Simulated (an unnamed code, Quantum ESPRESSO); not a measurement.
# W(100), 3 layers, 2×2 cell, Cl on a top site: simulated STM images, part 4 of 5

What would a tunnelling microscope show on W(100), 3 layers, 2×2 cell, Cl on a top site at either bias?

Quantum ESPRESSO 7.5; plane-wave DFT, PBE, GBRV ultrasoft pseudopotentials; geometry and cross-check by the unnamed code with PAW datasets.

So far. Step 2 (Relaxation with the unnamed code): The relaxation lowers the energy by 62 meV an atom. Held were the atoms numbered 1, 2, 3 and 4; the forces quoted are those on the free ones. Step 4 (Potential by pp.x): The vacuum slopes by 27 meV/Å, alike on both sides: the field of the images of an uncorrected polar slab, so these levels are no clean work functions.

**9. Cross-check with the unnamed code**

A second code with its own PAW datasets, on the same atoms.

Level of this step: plane-wave DFT, PBE, unnamed-code PAW (unnamed code).

input.yaml

```yaml
crystal:
  lattice:
    - [6.32, 0.0, 0.0]
    - [0.0, 6.32, 0.0]
    - [0.0, 0.0, 20.16]
  atoms:
    - { symbol: W, position: [0.0, 0.0, 0.3720238095] }
    - { symbol: W, position: [0.0, 0.5, 0.3720238095] }
    - { symbol: W, position: [0.5, 0.0, 0.3720238095] }
    - { symbol: W, position: [0.5, 0.5, 0.3720238095] }
    - { symbol: W, position: [0.2491555488, 0.2491555488, 0.4461579548] }
    - { symbol: W, position: [0.2491555488, 0.7508444512, 0.4461579548] }
    - { symbol: W, position: [0.7508444512, 0.2491555488, 0.4461579548] }
    - { symbol: W, position: [0.7508444512, 0.7508444512, 0.4461579548] }
    - { symbol: W, position: [0.0, 0.0, 0.5246318782] }
    - { symbol: W, position: [0.0, 0.5, 0.5187056001] }
    - { symbol: W, position: [0.5, 0.0, 0.5187056001] }
    - { symbol: W, position: [0.5, 0.5, 0.5188904761] }
    - { symbol: Cl, position: [0.0, 0.0, 0.6396454729] }
kpoints:
  mp_grid: { grid: [8, 8, 1] }
hamiltonian:
  xc: pbe
scf:
  occupations: { method: fermi_dirac, width: 0.05 }
  convergence: { dr2_threshold: 1.0e-08 }
output:
  band_densities:
    - { e_range: [-0.5, 0.0] }
    - { e_range: [0.0, 0.5] }
    - { e_range: [-1.5, 0.0] }
  write_potential: true
  write_density: true
  volumetric_format: npy
```

The run is started by

```
> dft run input.yaml --threads 4 --pin off --max-ram 8192MiB --backend cpu --events-out ev --progress --plain --runs-dir out
```

Numbers of over 12 decimals in the logs are rounded to 6 here.

Log:

```text
[...]
Crystal: 13 atoms, lattice volume = 805.239 Å³
Basis set: ecut = 420 eV, 15767 PW (Γ)
Bands: 105, of which v1, the nominal top of the filled ones, is band 88 counted from 1 (87 counted from 0)
Symmetry: 8 space group operations
[...]
k-points: 15 of 64
[...]
SCF iter   1: F=—  HF=-125679.577960 eV  |F-HF|=—  |Δ(HF+E_count)|=         —  Δρ=6.02e-3  dr2=1.29e0  ethr=1.77e-3  ⟨swp⟩=11.5  Hψ=7823  notcnv=0
[...]
SCF iter  10: F=-125679.421979 eV  HF=-125679.421979 eV  |F-HF|=3.19e-9  |Δ(HF+E_count)|=   7.48e-9  Δρ=5.64e-7  dr2=8.00e-9  ethr=5.71e-12  ⟨swp⟩=10.2  Hψ=5430  notcnv=0
SCF 1 converged in 10 iterations: F = -125679.421979 eV  dr2 = 8.00e-9
[...]
NSCF: frozen V_eff on 5 k-points
[...]
SCF converged after 10 iterations
Free energy (F): -125679.421979 eV
[...]
Internal energy: -125679.256247 eV  (E = F + TS)
E sigma→0 (E₀):  -125679.339113 eV
Entropy (-TS):   -0.165732 eV (-12.749 meV/atom)
Fermi energy:    2.457151 eV
[...]
--- Band table (eV; the first three rows and the last of 15) ---
  k-point 0: bands = [... 84 lower, 2.5207, 2.5207, 2.5414, 2.5735, 2.6110, 3.4064, 3.4064, 3.5169, ... 13 higher]
  k-point 1: bands = [... 84 lower, 2.5030, 2.6056, 2.6508, 2.7431, 2.8066, 3.2863, 3.3566, 3.4458, ... 13 higher]
  k-point 2: bands = [... 84 lower, 2.5510, 2.6460, 2.7457, 2.8342, 2.8926, 2.9367, 3.0300, 3.0804, ... 13 higher]
  k-point 14: bands = [... 84 lower, 2.0538, 2.0879, 2.0879, 2.1047, 2.1777, 2.2857, 2.3491, 2.3491, ... 13 higher]
--- Band densities, each state counted as filled ---
  window                                       electrons  max residual (eV)  cut levels
  e_range: [-0.5, 0]                            8.906250             9.0e-6           0
  e_range: [0, 0.5]                            10.031250             6.1e-5           0
  e_range: [-1.5, 0]                           19.812500             9.0e-6           0
```

Wall time 66 s (4 threads of Arm Neoverse V2, shared host); peak memory 2.5 GiB.

Numbers from this step:

```
free energy                                                                       : -125679.4220 eV
energy at zero smearing                                                           : -125679.3391 eV
smearing term TS                                                                  : 0.1657 eV
Fermi energy                                                                      : 2.457 eV
corrugation, -0.5 to 0 eV, current set at 2.5 Å                                   : 0.6245 Å
corrugation, -0.5 to 0 eV, current set at 3.5 Å                                   : 0.4169 Å
decay constant κ of the states from -0.5 to 0 eV (the density falls as exp(−2κz)) : 1.223 Å⁻¹
apparent barrier height (κ/0.512)², -0.5 to 0 eV                                  : 5.698 eV
corrugation, 0 to 0.5 eV, current set at 2.5 Å                                    : 0.2696 Å
corrugation, 0 to 0.5 eV, current set at 3.5 Å                                    : 0.1297 Å
decay constant κ of the states from 0 to 0.5 eV (the density falls as exp(−2κz))  : 1.110 Å⁻¹
apparent barrier height (κ/0.512)², 0 to 0.5 eV                                   : 4.693 eV
corrugation, -1.5 to 0 eV, current set at 2.5 Å                                   : 0.8240 Å
corrugation, -1.5 to 0 eV, current set at 3.5 Å                                   : 0.6698 Å
```

Tip height over the top atom over a1 and a2. Window -0.5 to 0 eV about the Fermi level; constant current, set by the mean density at 2.5 Å.

Ten even steps from '_' (2.14 Å) to '@' (2.76 Å), each cell a mean:
```
####%%@@@@@@@@@@%%##**==--::......::--++**##%%@@@@@@@@@@%%##
%%%%@@@@@@@@@@@@%%##++==::........::--==**##%%@@@@@@@@@@@@%%
@@@@@@@@@@@@@@%%##**++--::....__....::==++**%%%%@@@@@@@@@@@@
@@@@@@@@@@@@%%##**++==--....____....::--==++##%%%%@@@@@@@@@@
@@@@@@@@%%%%##**++==--::..________....::--==****##%%@@@@@@@@
%%%%%%%%####**++==--::..____________....::--==++**####%%%%%%
######****++==--::::..________________....::--==++++****####
++++++====----::....______________________....::----====++++
--------::::....____________________________......::::------
::::........____________________________________..........::
........______________________________________________......
..........__________________________________________........
::::::::........______________________________......::::::::
======----::::....________________________......::----======
******++++==----::....__________________....::--====++++****
%%%%####****++==--::....______________..::::--==++**######%%
@@@@@@%%%%##****==--::....__________..::--==++**####%%%%@@@@
@@@@@@@@@@%%%%##**++--::....______..::::==++**##%%@@@@@@@@@@
@@@@@@@@@@@@%%%%##**==--::..____....::--++**##%%@@@@@@@@@@@@
@@@@@@@@@@@@@@%%##**++==::........::--==**##%%@@@@@@@@@@@@@@
##%%%%@@@@@@@@@@%%##++==--::......::--==**##%%@@@@@@@@@@%%%%
**##%%@@@@@@@@@@%%##**==--::......::--++**##%%@@@@@@@@%%####
```
Columns: a1 from 0 to 0.978; rows upwards: a2 from 0 to 0.978.

Tip height over the top atom over a1 and a2. Window -0.5 to 0 eV about the Fermi level; constant current, set by the mean density at 3.5 Å.

Ten even steps from '_' (3.23 Å) to '@' (3.65 Å), each cell a mean:
```
**####%%@@@@@@@@@@%%##**++++======++**##%%%%@@@@@@@@@@%%####
##%%%%@@@@@@@@@@@@%%##**++========++****##%%@@@@@@@@@@@@%%%%
@@@@@@@@@@@@@@@@%%%%****++==----====++**##%%@@@@@@@@@@@@@@@@
@@@@@@@@@@@@@@%%%%##**++==----------==++**##%%%%@@@@@@@@@@@@
@@@@@@@@@@@@%%%%##**++==----::::::----==++**##%%%%@@@@@@@@@@
@@@@@@@@%%%%##****++==--::::::..::::----==++**####%%%%@@@@@@
%%%%%%%%####**++====--::::..........::::--==++++**####%%%%%%
######****++++==----::......______......::--====++****######
****++++++====--::::....______________....::----====++++****
++++======----::::....__________________....::::----======++
========----::::....____________________......::::----======
========----::::....____________________....::::----========
++++++++====----::....________________......::----====++++++
********++++==----::......__________....::::--====++++******
%%%%######**++++==--::::..............::----==++****######%%
@@@@%%%%%%####**++==----::........::::--====++**####%%%%@@@@
@@@@@@@@@@%%%%##**++====--::::::::::--==++****##%%%%@@@@@@@@
@@@@@@@@@@@@%%%%##**++====----::----==++**####%%@@@@@@@@@@@@
@@@@@@@@@@@@@@@@%%##**++====------==++**####%%@@@@@@@@@@@@@@
%%%%@@@@@@@@@@@@%%%%##**++==========++**##%%@@@@@@@@@@@@%%%%
####%%%%@@@@@@@@@@%%##**++++======++**##%%%%@@@@@@@@@@%%%%##
****##%%@@@@@@@@@@%%####++++======++**##%%%%@@@@@@@@@@%%##**
```
Columns: a1 from 0 to 0.978; rows upwards: a2 from 0 to 0.978.

**10. Ground state, with K_POINTS = [1, 1, 1] and smearing = fd**

A sensitivity test on the input.

Level of this step: plane-wave DFT, PBE, GBRV ultrasoft pseudopotentials (Quantum ESPRESSO 7.5).

scf.w0.in

```
&control
  prefix = 'scf.w0'
  outdir = './out'
  pseudo_dir = './pseudo'
  calculation = 'scf'
  tprnfor = .true.
/
&system
  ibrav = 0
  nat = 13
  ntyp = 2
  ecutwfc = 40
  ecutrho = 200
  occupations = 'smearing'
  smearing = 'fd'
  degauss = 0.01
/
&electrons
  conv_thr = 1e-07
  mixing_beta = 0.4
  electron_maxstep = 120
  mixing_mode = 'local-TF'
/
ATOMIC_SPECIES
  W   183.8400  w_pbe_v1.2.uspp.F.UPF
  Cl  35.4500  cl_pbe_v1.4.uspp.F.UPF
CELL_PARAMETERS angstrom
  6.32000000000000 0.00000000000000 0.00000000000000
  0.00000000000000 6.32000000000000 0.00000000000000
  0.00000000000000 0.00000000000000 20.16000000000000
ATOMIC_POSITIONS crystal
  W   0.000000000000 0.000000000000 0.372023809500
  W   0.000000000000 0.500000000000 0.372023809500
  W   0.500000000000 0.000000000000 0.372023809500
  W   0.500000000000 0.500000000000 0.372023809500
  W   0.249155548831 0.249155548831 0.446157954751
  W   0.249155548831 0.750844451169 0.446157954751
  W   0.750844451169 0.249155548831 0.446157954751
  W   0.750844451169 0.750844451169 0.446157954751
  W   -0.000000000000 0.000000000000 0.524631878220
  W   -0.000000000000 0.500000000000 0.518705600124
  W   0.500000000000 -0.000000000000 0.518705600124
  W   0.500000000000 0.500000000000 0.518890476131
  Cl  -0.000000000000 0.000000000000 0.639645472889
K_POINTS automatic
  1 1 1 0 0 0
```

The run is started by

```
> OMP_NUM_THREADS=1 mpirun -n 4 pw.x -nk 1 -in scf.w0.in > scf.w0.out
```

Log:

```text
[banner, memory and clock lines left out]
Program PWSCF v.7.5 starts
[citation notice left out]

[...]
Message from routine setup:
[...]
bravais-lattice index     =            0
     lattice parameter (alat)  =      11.9431  a.u.
     unit-cell volume          =    5434.0207 (a.u.)^3
     number of atoms/cell      =           13
     number of atomic types    =            2
     number of electrons       =       175.00
     number of Kohn-Sham states=          106
     kinetic-energy cutoff     =      40.0000  Ry
     charge density cutoff     =     200.0000  Ry
     scf convergence threshold =      1.0E-07
     mixing beta               =       0.4000
     number of iterations used =            8  local-TF  mixing
     Exchange-correlation=  SLA  PW   PBX  PBC
                           (   1   4   3   4   0   0   0)

[...]
PseudoPot. # 1 for W  read from file:
     ./pseudo/w_pbe_v1.2.uspp.F.UPF
     Pseudo is Ultrasoft + core correction, Zval = 14.0
     Generated by new atomic code, or converted to UPF format
     Using radial grid of  923 points,  8 beta functions with:
                l(1) =   0
                l(2) =   0
                l(3) =   0
                l(4) =   1
                l(5) =   1
                l(6) =   2
                l(7) =   2
                l(8) =   3
     Q(r) pseudized with  6 coefficients,  rinner =    1.350   1.350   1.350
                                                       1.350   1.350   1.350
                                                       1.350

     PseudoPot. # 2 for Cl read from file:
     ./pseudo/cl_pbe_v1.4.uspp.F.UPF
     Pseudo is Ultrasoft + core correction, Zval =  7.0
     Generated by new atomic code, or converted to UPF format
     Using radial grid of  909 points,  6 beta functions with:
                l(1) =   0
                l(2) =   0
                l(3) =   1
                l(4) =   1
                l(5) =   2
                l(6) =   2
     Q(r) pseudized with  8 coefficients,  rinner =    1.300   1.300   1.300
                                                       1.300   1.300

     atomic species   valence    mass     pseudopotential
     W                14.00   183.84000     W ( 1.00)
     Cl                7.00    35.45000     Cl( 1.00)

      8 Sym. Ops. (no inversion) found

[...]
number of k points=     1  Fermi-Dirac smearing, width (Ry)=  0.0100
[...]
Dense  grid:   259399 G-vectors     FFT dimensions: (  54,  54, 180)

     Smooth grid:   185557 G-vectors     FFT dimensions: (  50,  50, 160)

     Initial potential from superposition of free atoms

     starting charge     173.7959, renormalised to     175.0000

     negative rho (up, down):  7.848E-01 0.000E+00
     Starting wfcs are  160 randomized atomic wfcs

     Self-consistent Calculation

     iteration #  1     ecut=    40.00 Ry     beta= 0.40
     Davidson diagonalization with overlap
     ethr =  1.00E-02,  avg # of iterations =  2.0

     negative rho (up, down):  7.844E-01 0.000E+00

     total energy              =   -1941.70551374 Ry
     estimated scf accuracy    <       3.83899112 Ry

     iteration #  2     ecut=    40.00 Ry     beta= 0.40
[...]
negative rho (up, down):  7.935E-01 0.000E+00

[...]
total energy              =   -1941.07301404 Ry
     estimated scf accuracy    <       2.09974122 Ry

     iteration #  3     ecut=    40.00 Ry     beta= 0.40
[...]
negative rho (up, down):  7.941E-01 0.000E+00

[...]
total energy              =   -1941.46327573 Ry
     estimated scf accuracy    <       1.06200481 Ry

     iteration #  4     ecut=    40.00 Ry     beta= 0.40
[...]
negative rho (up, down):  7.972E-01 0.000E+00

[...]
total energy              =   -1941.47629400 Ry
     estimated scf accuracy    <       0.16122092 Ry

     iteration #  5     ecut=    40.00 Ry     beta= 0.40
[...]
negative rho (up, down):  8.025E-01 0.000E+00

[...]
total energy              =   -1941.50641112 Ry
     estimated scf accuracy    <       0.31622153 Ry

     iteration #  6     ecut=    40.00 Ry     beta= 0.40
[...]
negative rho (up, down):  8.048E-01 0.000E+00

[...]
total energy              =   -1941.49540485 Ry
     estimated scf accuracy    <       0.13983077 Ry

[...]
iteration # 16     ecut=    40.00 Ry     beta= 0.40
[...]
negative rho (up, down):  8.069E-01 0.000E+00

[...]
total energy              =   -1941.50048852 Ry
     estimated scf accuracy    <       0.00003011 Ry

     iteration # 17     ecut=    40.00 Ry     beta= 0.40
[...]
negative rho (up, down):  8.069E-01 0.000E+00

[...]
total energy              =   -1941.50049105 Ry
     estimated scf accuracy    <       0.00000160 Ry

     iteration # 18     ecut=    40.00 Ry     beta= 0.40
[...]
negative rho (up, down):  8.068E-01 0.000E+00

[...]
total energy              =   -1941.50049140 Ry
     estimated scf accuracy    <       0.00000040 Ry

     iteration # 19     ecut=    40.00 Ry     beta= 0.40
[...]
negative rho (up, down):  8.067E-01 0.000E+00

[...]
End of self-consistent calculation

          k = 0.0000 0.0000 0.0000 ( 23101 PWs)   bands (ev):

   -72.3183 -72.1783 -72.1291 -72.0986 -72.0876 -72.0871 -72.0535 -72.0416
   -71.9700 -71.9700 -71.9602 -71.9183 -36.9947 -36.9877 -36.9877 -36.9787
   -36.8379 -36.8379 -36.6332 -36.6225 -36.6225 -36.4840 -36.4840 -36.4748
   -36.4640 -36.4196 -36.4196 -36.2926 -36.2595 -36.2595 -36.2429 -36.2068
   -36.2062 -36.2062 -36.1948 -36.1811 -36.1643 -36.1643 -36.1300 -35.9031
   -35.8960 -35.8620 -35.8581 -35.8581 -35.8051 -35.8051 -35.7259 -35.7259
   -13.4631  -6.3452  -3.9282  -3.9282  -3.4591  -3.4421  -3.2245  -3.1851
    -3.0915  -2.8019  -2.6134  -2.6123  -2.2368  -1.8311  -1.8299  -1.8299
    -1.1980  -1.1980  -0.9579  -0.9579  -0.6343  -0.5946  -0.5928  -0.5019
    -0.3330  -0.3330  -0.1615   0.0602   0.1325   0.1325   1.0558   1.0558
     1.1360   1.2085   1.2085   1.8546   1.9309   1.9312   2.0312   2.0312
     2.2355   2.8726   2.8726   2.8823   3.0039   3.0039   3.1713   3.1713
     3.2449   3.5226   3.5789   3.5789   3.6760   3.8816   3.8946   3.9036
     4.5903   4.5904

     the Fermi energy is     2.1717 ev

!    total energy              =   -1941.50049146 Ry
     estimated scf accuracy    <       0.00000008 Ry
     smearing contrib. (-TS)   =      -0.06243558 Ry
     internal energy E=F+TS    =   -1941.43805588 Ry

     The total energy is F=E-TS. E is the sum of the following terms:
     one-electron contribution =   -9948.76112373 Ry
     hartree contribution      =    4951.80081057 Ry
     xc contribution           =    -503.17022646 Ry
     ewald contribution        =    3558.69248373 Ry

     convergence has been achieved in  19 iterations

     negative rho (up, down):  8.067E-01 0.000E+00

     Forces acting on atoms (cartesian axes, Ry/au):

     atom    1 type  1   force =     0.00000000    0.00000000    0.04062404
     atom    2 type  1   force =     0.00000000    0.00000000    0.02794580
     atom    3 type  1   force =     0.00000000    0.00000000    0.02794580
     atom    4 type  1   force =     0.00000000    0.00000000    0.02635147
     atom    5 type  1   force =    -0.00507250   -0.00507250    0.00729974
     atom    6 type  1   force =    -0.00507250    0.00507250    0.00729974
     atom    7 type  1   force =     0.00507250   -0.00507250    0.00729974
     atom    8 type  1   force =     0.00507250    0.00507250    0.00729974
     atom    9 type  1   force =     0.00000000    0.00000000   -0.05136207
     atom   10 type  1   force =     0.00000000    0.00000000   -0.02788045
     atom   11 type  1   force =     0.00000000    0.00000000   -0.02788045
     atom   12 type  1   force =     0.00000000    0.00000000   -0.04686590
     atom   13 type  2   force =     0.00000000    0.00000000    0.00192281

     Total force =     0.103530     Total SCF correction =     0.000569

[...]
```

The changed values were drawn from a wide range, not chosen for quality; the comparison shows what they did here together.

Beside the run it was changed from:

| quantity | this run | unchanged run | difference |
| --- | --- | --- | --- |
| free energy (eV) | -26415.46 | -26417.05 | 1.6 |
| SCF iterations | 19 | 21 |  |

The free energy moves by +1.2e+02 meV an atom.

[end of part 4 of 5]

[Logs are printed without paths, hosts, clocks, repeated set-up lines and the standing remarks that a program may print on its own settings, such as how far it seeks lower states.]

[Hosts, paths, dates, database ids (printed as entryN), source tags and the programs' standing remarks are cut or masked in the printed files.]

[Maps of the electrostatic potential energy from the unnamed code leave out the sawtooth potential of an applied field or a dipole correction, so their vacuum need not be flat; planar profiles and work functions include it.]
